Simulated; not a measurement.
# Ga2Se3 (alpha (ferroelectric) quintuple layer): converging the G0W0 gap

Aim: see how the G0W0 gap of Ga2Se3 (alpha (ferroelectric) quintuple layer) on PBE moves with empty bands and screening cutoff, and what each rung costs.

Calculated with an electronic-structure code; G0W0 on PBE, plane waves, PAW; PAW set soft_1.

**1. The structure**

The cell holds 5 atoms: 3 Se and 2 Ga. Its edges and angles: a = 3.842 Å, b = 3.842 Å, c = 35.900 Å, α = 90.0°, β = 90.0°, γ = 120.0°. Vacuum lies along c.

The structure was relaxed with PBE. The runs that relaxed it are not among those shown. The Coulomb interaction is cut off across the vacuum.

**2. 89 empty bands, screening to 19.5 eV**

Now the one-shot GW correction: screening in the RPA, then the self-energy of the levels asked for. This step takes PAW set soft_1 files.

input.yaml reads:

```yaml
crystal:
  lattice:
    - [3.8423570834, 0.0, 0.0]
    - [-1.9211785417, 3.3275788446, 0.0]
    - [0.0, 0.0, 35.9]
  atoms:
    - { symbol: Se, position: [0.0, 0.0, 0.5884270315] }
    - { symbol: Ga, position: [0.3333333333, 0.6666666667, 0.556571838] }
    - { symbol: Se, position: [0.3333333333, 0.6666666667, 0.4908311595] }
    - { symbol: Ga, position: [0.6666666667, 0.3333333333, 0.4462090722] }
    - { symbol: Se, position: [0.0, 0.0, 0.4115729685] }
  periodic: [true, true, false]
kpoints:
  mp_grid: { grid: [6, 6, 1] }
hamiltonian:
  xc: pbe
  pseudopotentials: { kind: paw, paw: { folder: soft_1 } }
scf:
  occupations: { method: fixed }
gw:
  n_empty_bands: 89
  ecut_chi: 19.5
  qp_bands: [v2, c2]
  qp_kpoints: band_edges
  screening: { model: contour_deformation }
```

On the command line:

```bash
> dft run input.yaml --threads 4 --pin off --max-ram 17510MiB --backend cpu --events-out ev --progress --plain --runs-dir out
```

Numbers of over 12 decimals in the logs are rounded to 6 here.

Log:

```text
Engine: dft, aarch64-unknown-linux-gnu
Pseudopotentials: kind: paw
Pseudopotential: Se, paw, valence charge 16, recommended cutoff 420 eV (normal), soft_1/Se.paw
Pseudopotential: Ga, paw, valence charge 13, recommended cutoff 420 eV (normal), soft_1/Ga.paw
Functional definition: PBE
  parameter kappa = 0.804
  parameter beta = 0.066725
  exchange = pbe_x(kappa = kappa, mu = beta*pi^2/3)
  correlation = pbe_c(beta = beta)
Crystal: 5 atoms, lattice volume = 459.008 Å³
Basis set: ecut = 420 eV, 8927 PW (Γ)
Bands: 45, of which v1, the nominal top of the filled ones, is band 37 counted from 1 (36 counted from 0)
Symmetry: 6 space group operations
Space group: P3m1 (ITA 156), of the structure as read, at distance tolerance 7.7e-5 Å
k-points: 7 of 36 (time reversal used)
Non-local potential: Se, projectors of the file, l = 0: 2, l = 1: 2, l = 2: 3, l = 3: 1
Non-local potential: Ga, projectors of the file, l = 0: 2, l = 1: 2, l = 2: 3, l = 3: 1
PAW form: soft (Blöchl's): semilocal exchange-correlation on the pseudo side does not see the compensation charge
PAW one-centre angular grid: Se, 590 points (default); XC on 64 Gauss nodes
PAW one-centre angular grid: Ga, 590 points (default); XC on 64 Gauss nodes
Initial density: superposition of atomic densities (neutral atoms: chi_scale 0, normalization atom)
Initial wavefunctions: pseudopotential atomic-orbital guess
Functional: x = pbe(κ = 0.804, μ = 0.219515), c = pbe(β = 0.066725)
iter 1 solved again at ethr=3.08e-3 eV; its pass at ethr=3.10e-3 eV (dr2=2.28e0 eV) is discarded
SCF iter   1: F=—  HF=-23976.323967 eV  |F-HF|=—  |Δ(HF+E_count)|=         —  Δρ=1.92e-2  dr2=2.29e0  ethr=3.08e-3  ⟨swp⟩=1.0  Hψ=1530  notcnv=0  defer=40
preconditioner: auto → Resta (q_TF=auto, 2.013 Å⁻¹)  ε∞=1.7  [insulator: Δε(μ)=1.601 eV  Ē_g=13.956 eV  n_scr=64 (ndim 8)  ℏωp=11.5 eV  f_vac=0.722  ε∞_Penn≈1.7  vacuum switching on, ρ_ref=1.4e-2 e/Å³]
SCF iter   2: F=—  HF=-23976.184442 eV  |F-HF|=—  |Δ(HF+E_count)|=   1.40e-1  Δρ=1.09e-2  dr2=5.95e0  ethr=3.08e-3  ⟨swp⟩=5.0  Hψ=959  notcnv=0  defer=42  recentre
SCF iter   3: F=—  HF=-23976.144901 eV  |F-HF|=—  |Δ(HF+E_count)|=   3.95e-2  Δρ=1.20e-2  dr2=2.93e0  ethr=3.08e-3  ⟨swp⟩=3.7  Hψ=472  notcnv=0  defer=42
SCF iter   4: F=—  HF=-23975.851014 eV  |F-HF|=—  |Δ(HF+E_count)|=   2.94e-1  Δρ=4.55e-3  dr2=1.83e-1  ethr=3.08e-3  ⟨swp⟩=2.0  Hψ=397  notcnv=0  defer=42
SCF iter   5: F=—  HF=-23975.853550 eV  |F-HF|=—  |Δ(HF+E_count)|=   2.54e-3  Δρ=1.49e-3  dr2=8.21e-2  ethr=2.48e-4  ⟨swp⟩=3.3  Hψ=459  notcnv=0  defer=42
SCF iter   6: F=—  HF=-23975.845751 eV  |F-HF|=—  |Δ(HF+E_count)|=   7.80e-3  Δρ=4.42e-4  dr2=3.86e-3  ethr=1.11e-4  ⟨swp⟩=2.1  Hψ=427  notcnv=0  defer=42
SCF iter   7: F=—  HF=-23975.845785 eV  |F-HF|=—  |Δ(HF+E_count)|=   3.46e-5  Δρ=1.57e-4  dr2=2.63e-4  ethr=5.22e-6  ⟨swp⟩=3.3  Hψ=530  notcnv=0  defer=42
SCF iter   8: F=—  HF=-23975.845763 eV  |F-HF|=—  |Δ(HF+E_count)|=   2.27e-5  Δρ=6.22e-5  dr2=4.02e-5  ethr=3.55e-7  ⟨swp⟩=3.1  Hψ=529  notcnv=0  defer=42
SCF iter   9: F=—  HF=-23975.845761 eV  |F-HF|=—  |Δ(HF+E_count)|=   1.94e-6  Δρ=3.03e-5  dr2=8.54e-6  ethr=5.43e-8  ⟨swp⟩=3.3  Hψ=566  notcnv=0  defer=42
SCF iter  10: F=—  HF=-23975.845761 eV  |F-HF|=—  |Δ(HF+E_count)|=   7.26e-9  Δρ=1.30e-5  dr2=7.45e-7  ethr=1.15e-8  ⟨swp⟩=2.0  Hψ=404  notcnv=0  defer=42
SCF iter  11: F=—  HF=-23975.845761 eV  |F-HF|=—  |Δ(HF+E_count)|=   5.51e-7  Δρ=4.21e-6  dr2=3.08e-7  ethr=1.01e-9  ⟨swp⟩=3.3  Hψ=613  notcnv=0  defer=42
SCF iter  12: F=-23975.845761 eV  HF=-23975.845761 eV  |F-HF|=7.97e-9  |Δ(HF+E_count)|=   2.80e-8  Δρ=1.34e-6  dr2=1.07e-8  ethr=1.35e-10  ⟨swp⟩=18.6  Hψ=1927  notcnv=0
SCF 1 converged in 12 iterations: F = -23975.845761 eV  dr2 = 1.07e-8
  greatest PAW one-centre occupation: 1.000 electrons in one spin orbital (limit 2), on the Se atom at site 4 (counted from 0), in its partial waves of l = 2
NSCF: frozen V_eff on 7 k-points
G₀W₀ screening: q 1/7
[... further progress lines ...]
SCF converged after 12 iterations
Free energy (F): -23975.845761 eV
Harris-Foulkes:  -23975.845761 eV  (|F-HF|=7.97e-9)
Internal energy: -23975.845761 eV  (E = F + TS)
E sigma→0 (E₀):  -23975.845761 eV
Fermi energy:    -5.494708 eV
--- Per-component energies (eV) ---
  E_band       = -2242.840001
  E_kinetic    = 553.197208
  E_local      = -250097.392632  (includes V_loc(G=0)·N_el)
  E_nonlocal   = -1247.141070
  E_hartree    = 125156.671012
  E_xc         = -379.957257
  E_vxc        = -380.487039  (∫ρ·V_xc dr)
  E_paw        = -10376.599926  (= ΣΔE_a)
  E_vpaw       = -1384.347454  (= ΣTr[D̂ρ^β])
  E_aug_tail   = -0.001574  (compensation charges beyond the density's cutoff)
  E_ewald      = 112415.378479
  E_smearing   = -0.000000  (= −TS)
  E_closure    = 0.000000  (closes the sum)
  Σ components = -23975.845761   (vs F -23975.845761, Δ=0.00e0)
--- Band table (eV; the first three rows and the last of 7) ---
  k-point 0: bands = [... 33 lower, -5.8684, -5.8684, -5.6900, -5.6900, -4.5662, -3.6263, -1.8246 (-1.8246°), -1.0554 (-1.0554°), ... 4 higher]
  k-point 1: bands = [... 33 lower, -6.7563, -6.5627, -6.3237, -5.4947, -3.6054, -2.8913, -1.7572 (-1.7572°), -0.9952 (-0.9952°), ... 4 higher]
  k-point 2: bands = [... 33 lower, -7.3995, -7.2829, -6.5113, -5.6490, -4.0237, -3.4620, -2.2190, -0.7683 (-0.7683°), ... 4 higher]
  k-point 6: bands = [... 33 lower, -8.1703, -7.8361, -7.4479, -5.9521, -3.4822, -2.9813, -1.3245, -0.4394, ... 4 higher]
  ° read free of the cell's end (the report's vacuum.weakly_bound_levels)
--- G₀W₀: contour deformation, 7 samples at zero and on the imaginary axis and 2 off it, 36 q-points, 89 empty bands' worth ---
  eigenvalues of the whole cell's RPA ε∞ on this k-mesh (on a slab, of 1 + 4πα/V) = 1.2226, 3.4814, 3.4814; static W/v taken at q = 0 is 0.469655
  gw.qp_kpoints: band_edges: 5 of 7 stored k-points solved, in 1 pass; an edge of the gap read off the rows below is read off those points alone
    valence top: of the k-points left out ik 5 came nearest to being solved in a further pass, in band 37 (counted from 1, as in the quasiparticle table): it holds the edge there only if its correction is more favourable than any solved in that band by at least 0.544 eV; those differ by 0.116 eV
    conduction bottom: of the k-points left out ik 5 came nearest to being solved in a further pass, in band 38 (counted from 1, as in the quasiparticle table): it holds the edge there only if its correction is more favourable than any solved in that band by at least 0.850 eV; those differ by 0.257 eV
  `?` marks the rows in doubt; gw_qp.tsv's column doubts and the gw_qp event give each row's grounds
    ik  band        ε_KS         Σx   Σc(E_QP)       V_xc       Z   E_QP_lin       E_QP  E_QP is
     0    36     -5.6900   -17.8087     2.3564   -15.4600  0.7419    -5.6822    -5.6822  root
     0    37     -5.6900   -17.8087     2.3564   -15.4600  0.7419    -5.6822    -5.6822  root
     0    38     -4.5662   -10.4814    -2.4132   -13.9638  0.7727    -3.4590    -3.4970  root
     0    39     -3.6263   -10.4880    -2.7421   -14.3744  0.7701    -2.4130    -2.4821  root
     1    36     -6.3237   -16.7551     2.4658   -14.1980  0.7233    -6.4154    -6.4151  root
     1    37     -5.4947   -17.8357     2.2776   -15.5985  0.7436    -5.4543    -5.4542  root
     1    38     -3.6054   -11.0181    -2.6362   -14.8383  0.7601    -2.3439    -2.4215  root
     1    39     -2.8913   -10.3165    -2.9633   -14.4337  0.7539    -1.6492    -1.7374  root
     2    36     -6.5113   -16.7328     2.5013   -14.1430  0.7139    -6.6001    -6.5997  root
     2    37     -5.6490   -17.7557     2.3264   -15.4244  0.7403    -5.6539    -5.6539  root
     2    38     -4.0237    -9.7946    -2.5859   -13.3921  0.7644    -2.9648    -3.0122  root
     2    39     -3.4620    -9.7037    -2.9260   -13.7119  0.7619    -2.3162    -2.3797  root
     3    36     -6.4764   -16.7204     2.5215   -14.1138  0.7114    -6.5618    -6.5615  root
     3    37     -5.7595   -17.7236     2.3615   -15.3334  0.7380    -5.7882    -5.7881  root
     3    38     -4.3054    -9.8597    -2.4797   -13.2930  0.7653    -3.3111    -3.3518  root ?
     3    39     -3.9405    -9.7262    -2.7811   -13.5515  0.7674    -2.8431    -2.8963  root
     6    36     -7.4479   -17.0858     2.5141   -14.4827  0.7065    -7.5373    -7.5369  root
     6    37     -5.9521   -17.0388     2.4800   -14.4837  0.7260    -6.0274    -6.0272  root
     6    38     -3.4822    -9.1746    -2.8141   -12.9154  0.7594    -2.5009    -2.5555  root ?
     6    39     -2.9813   -10.4114    -3.0216   -14.6069  0.7527    -1.7058    -1.8074  root ?
```

It took 50 s on 4 threads of Arm Neoverse V1, shared host; peak memory 1.4 GiB.

In the SCF lines HF is the Harris–Foulkes energy and dr2 the Hartree energy of the density residual, in eV; the loop may stop once dr2 is under the threshold and the program's other checks hold. Hψ counts applications of the Hamiltonian.

Numbers from this step:

- bands summed: 126
- plane waves in the screening matrix: 115
- q-points in the mesh: 36
- G0W0 gap on the mesh: 1.957 eV
- k of the valence top: 0, 0.1667, 0
- k of the conduction bottom: 0, 0, 0
- starting gap on the mesh: 0.9285 eV
- Z at the valence top: 0.7436
- Z at the conduction bottom: 0.7727
- least direct G0W0 gap on the computed points: 2.185 eV

The gap on the mesh goes from 0.93 eV to 1.96 eV, a correction of +1.03 eV. Between the two edge states, bare exchange in place of the xc potential would open the gap by 5.72 eV, and correlation takes back 4.69 eV.

**3. 253 empty bands, screening to 39 eV**

Another rung: the empty bands reach about as high as the screening cutoff, so the two stay in balance.

Changes to input.yaml since step 2:

```diff
@@ -20,4 +20,4 @@
 gw:
-  n_empty_bands: 89
-  ecut_chi: 19.5
+  n_empty_bands: 253
+  ecut_chi: 39.0
   qp_bands: [v2, c2]
```

Log:

```text
[...]
Crystal: 5 atoms, lattice volume = 459.008 Å³
Basis set: ecut = 420 eV, 8927 PW (Γ)
Bands: 45, of which v1, the nominal top of the filled ones, is band 37 counted from 1 (36 counted from 0)
[... 1 set-up line as in the run before ...]
[...]
k-points: 7 of 36 (time reversal used)
[...]
SCF iter  12: F=-23975.845761 eV  HF=-23975.845761 eV  |F-HF|=7.97e-9  |Δ(HF+E_count)|=   2.80e-8  Δρ=1.34e-6  dr2=1.07e-8  ethr=1.35e-10  ⟨swp⟩=18.6  Hψ=1927  notcnv=0
SCF 1 converged in 12 iterations: F = -23975.845761 eV  dr2 = 1.07e-8
[...]
NSCF: frozen V_eff on 7 k-points
G₀W₀ screening: q 1/7
[... further progress lines ...]
SCF converged after 12 iterations
Free energy (F): -23975.845761 eV
[...]
Internal energy: -23975.845761 eV  (E = F + TS)
E sigma→0 (E₀):  -23975.845761 eV
Fermi energy:    -5.494708 eV
[...]
--- Band table (eV; the first three rows and the last of 7) ---
  k-point 0: bands = [... 33 lower, -5.8684, -5.8684, -5.6900, -5.6900, -4.5662, -3.6263, -1.8246 (-1.8246°), -1.0554 (-1.0554°), ... 4 higher]
  k-point 1: bands = [... 33 lower, -6.7563, -6.5627, -6.3237, -5.4947, -3.6054, -2.8913, -1.7572 (-1.7572°), -0.9952 (-0.9952°), ... 4 higher]
  k-point 2: bands = [... 33 lower, -7.3995, -7.2829, -6.5113, -5.6490, -4.0237, -3.4620, -2.2190, -0.7683 (-0.7683°), ... 4 higher]
  k-point 6: bands = [... 33 lower, -8.1703, -7.8361, -7.4479, -5.9521, -3.4822, -2.9813, -1.3245, -0.4394, ... 4 higher]
  ° read free of the cell's end (the report's vacuum.weakly_bound_levels)
[...]
0    36     -5.6900   -17.8087     2.1055   -15.4600  0.7318    -5.9352    -5.9331  root
     0    37     -5.6900   -17.8087     2.1055   -15.4600  0.7318    -5.9352    -5.9331  root
     0    38     -4.5662   -10.4814    -2.6920   -13.9638  0.7634    -3.7500    -3.7758  root
     0    39     -3.6263   -10.4880    -3.0297   -14.3744  0.7608    -2.7345    -2.7696  root
     1    36     -6.3237   -16.7551     2.2476   -14.1980  0.7148    -6.6379    -6.6332  root
     1    37     -5.4947   -17.8357     2.0242   -15.5985  0.7335    -5.7091    -5.7076  root
     1    38     -3.6054   -11.0181    -2.9313   -14.8383  0.7500    -2.6742    -2.7166  root
     1    39     -2.8913   -10.3165    -3.2586   -14.4337  0.7440    -1.9928    -2.0327  root
[...]
6    36     -7.4479   -17.0858     2.3089   -14.4827  0.6992    -7.7457    -7.7422  root
     6    37     -5.9521   -17.0388     2.2553   -14.4837  0.7167    -6.2556    -6.2519  root
     6    38     -3.4822    -9.1746    -3.0662   -12.9154  0.7505    -2.7885    -2.8076  root
     6    39     -2.9813   -10.4114    -3.2936   -14.6069  0.7430    -2.0310    -2.0794  root
```

It took 2.5 min on 4 threads; peak memory 3.1 GiB.

Numbers from this step:

```yaml
bands_summed: 290
plane_waves_in_the_screening_matrix: 211
q_points_in_the_mesh: 36
g0w0_gap_on_the_mesh: 1.932 eV
k_of_the_valence_top: 0, 0.1667, 0
k_of_the_conduction_bottom: 0, 0, 0
starting_gap_on_the_mesh: 0.9285 eV
z_at_the_valence_top: 0.7335
z_at_the_conduction_bottom: 0.7634
least_direct_g0w0_gap_on_the_computed_points: 2.157 eV
```

Against the run with 6×6×1 mesh, 89 empty bands, screening to 19.5 eV, PAW set soft_1 files, the gap moves by −0.03 eV.

**4. 546 empty bands, screening to 65 eV**

Changes to input.yaml since step 3:

```diff
@@ -19,5 +19,6 @@
   occupations: { method: fixed }
+  convergence: { dr2_threshold: 1.0e-10 }
 gw:
-  n_empty_bands: 253
-  ecut_chi: 39.0
+  n_empty_bands: 546
+  ecut_chi: 65.0
   qp_bands: [v2, c2]
```

Log:

```text
[...]
Crystal: 5 atoms, lattice volume = 459.008 Å³
Basis set: ecut = 420 eV, 8927 PW (Γ)
Bands: 45, of which v1, the nominal top of the filled ones, is band 37 counted from 1 (36 counted from 0)
[... 1 set-up line as in the run before ...]
[...]
k-points: 7 of 36 (time reversal used)
[...]
1    39     -2.8913   -10.3166    -3.4802   -14.4338  0.7413    -2.2349    -2.2543  root
[...]
6    36     -7.4479   -17.0858     2.1122   -14.4827  0.6952    -7.9480    -7.9388  root
     6    37     -5.9521   -17.0388     2.0437   -14.4837  0.7122    -6.4755    -6.4635  root
     6    38     -3.4821    -9.1746    -3.2595   -12.9154  0.7484    -2.9924    -3.0009  root
     6    39     -2.9813   -10.4114    -3.5045   -14.6069  0.7403    -2.2692    -2.2904  root
[key lines of the parts left out:]
SCF converged after 15 iterations
Free energy (F): -23975.845761 eV
Fermi energy:    -5.494695 eV
```

The job ended after 11 min (4 threads; peak memory 6.9 GiB).

This step gave:

```yaml
bands_summed: 583
plane_waves_in_the_screening_matrix: 581
g0w0_gap_on_the_mesh: 1.983 eV
k_of_the_valence_top: 0, 0.1667, 0
k_of_the_conduction_bottom: 0, 0, 0
starting_gap_on_the_mesh: 0.9285 eV
least_direct_g0w0_gap_on_the_computed_points: 2.200 eV
```

Against the run with 6×6×1 mesh, 253 empty bands, screening to 39 eV, PAW set soft_1 files, the gap moves by +0.05 eV.

**5. Changing the k mesh: 3×3×1 mesh, 253 empty bands, screening to 39 eV, PAW set soft_1 files**

A second mesh at equal bands and cutoff isolates the sampling error. Bands and cutoff differ from the step before, so it is read against an earlier run that matches them.

Changes to input.yaml since step 4:

```diff
@@ -13,3 +13,3 @@
 kpoints:
-  mp_grid: { grid: [6, 6, 1] }
+  mp_grid: { grid: [3, 3, 1] }
 hamiltonian:
@@ -19,6 +19,5 @@
   occupations: { method: fixed }
-  convergence: { dr2_threshold: 1.0e-10 }
 gw:
-  n_empty_bands: 546
-  ecut_chi: 65.0
+  n_empty_bands: 253
+  ecut_chi: 39.0
   qp_bands: [v2, c2]
```

Log:

```text
[...]
Crystal: 5 atoms, lattice volume = 459.008 Å³
Basis set: ecut = 420 eV, 8927 PW (Γ)
Bands: 45, of which v1, the nominal top of the filled ones, is band 37 counted from 1 (36 counted from 0)
[... 1 set-up line as in the run before ...]
[...]
k-points: 3 of 9 (time reversal used)
[...]
1    38     -3.9398    -9.7055    -3.1616   -13.3680  0.7350    -3.4280    -3.4389  root
     1    39     -3.3689    -9.5319    -3.5456   -13.6827  0.7282    -2.7464    -2.7637  root
     2    36     -7.3517   -16.9087     2.4149   -14.4748  0.6676    -7.3707    -7.3707  root
     2    37     -5.8680   -16.9269     2.3835   -14.4652  0.6999    -5.9465    -5.9463  root
     2    38     -3.4032    -9.2533    -3.2252   -12.9202  0.7343    -2.9522    -2.9616  root
     2    39     -2.8748   -10.5568    -3.3759   -14.5708  0.7293    -2.2149    -2.2367  root
[key lines of the parts left out:]
SCF converged after 12 iterations
Free energy (F): -23975.303572 eV
Fermi energy:    -5.546125 eV
```

Wall time 39 s (4 threads); peak memory 2.3 GiB; 2.4 min of CPU time.

Numbers from this step:

```yaml
bands_summed: 290
plane_waves_in_the_screening_matrix: 211
g0w0_gap_on_the_mesh: 1.693 eV
k_of_the_valence_top: 0, 0.3333, 0
k_of_the_conduction_bottom: 0, 0, 0
starting_gap_on_the_mesh: 1.076 eV
least_direct_g0w0_gap_on_the_computed_points: 1.745 eV
```

Against the run with 6×6×1 mesh, 253 empty bands, screening to 39 eV, PAW set soft_1 files, the gap moves by −0.24 eV, while the start moved by +0.15 eV. A band edge is found at another k point on this mesh.

**6. Convergence and cost**

Times are wall times on 4 threads of Arm Neoverse V1, shared host, good to a factor of about two.

```
 mesh           files            frequency  bands summed  cutoff (eV)  start (eV)  G0W0 (eV)     time  host memory (GiB)
6×6×1  PAW set soft_1  contour deformation           126         19.5       0.929      1.957     50 s                1.4
6×6×1  PAW set soft_1  contour deformation           290           39       0.929      1.932  2.5 min                3.1
6×6×1  PAW set soft_1  contour deformation           583           65       0.929      1.983   11 min                6.9
3×3×1  PAW set soft_1  contour deformation           290           39       1.076      1.693     39 s                2.3
```

The parts of the quasiparticle energy at the two band edges (eV; QP = start + Σx + Σc − Vxc):

```
      run               edge  start      Σx     Σc     Vxc     Z     QP
126 bands        valence top  -5.49  -17.84   2.28  -15.60  0.74  -5.45
126 bands  conduction bottom  -4.57  -10.48  -2.41  -13.96  0.77  -3.50
290 bands        valence top  -5.49  -17.84   2.02  -15.60  0.73  -5.71
290 bands  conduction bottom  -4.57  -10.48  -2.69  -13.96  0.76  -3.78
583 bands        valence top  -5.49  -17.84   1.78  -15.60  0.73  -5.95
583 bands  conduction bottom  -4.57  -10.48  -2.88  -13.96  0.76  -3.96
```

**7. Results**

| Property | Result |
| --- | --- |
| 126 bands, 19.5 eV | 1.957 eV |
| 290 bands, 39 eV | 1.932 eV |
| 583 bands, 65 eV | 1.983 eV |
| mesh and start | 6×6×1, PBE |

What this shows: From 126 to 583 bands the gap moves by +0.03 eV while the time grows 14-fold. Σc changes by −0.49 eV at the valence top and −0.47 eV at the conduction bottom, so the levels themselves move more than the gap between them. The gap turns back along the series, so no limit is drawn from it. On the 3×3×1 mesh in place of 6×6×1 the gap differs by −0.24 eV, of which +0.15 eV is already in the start. The mesh in the plane is coarse for a sheet; gap and any exciton binding can still move on denser ones. The many-body steps are scalar-relativistic: spin-orbit coupling is not in them.

[Paths, hosts, dates, memory and timing lines, banners, echoed tables and standing remarks are left out of the program output.]

[Logs are printed without paths, hosts, clocks, repeated set-up lines and the standing remarks that a program may print on its own settings, such as how far it seeks lower states.]

[Runs of the session that timed out or met a known fault of the program may be left out.]

[Cells called generated may have been cut or substituted from an entry of the Crystallography Open Database or the Materials Project.]

[Hosts, paths, dates, database ids (printed as entryN), source tags and the programs' standing remarks are cut or masked in the printed files.]
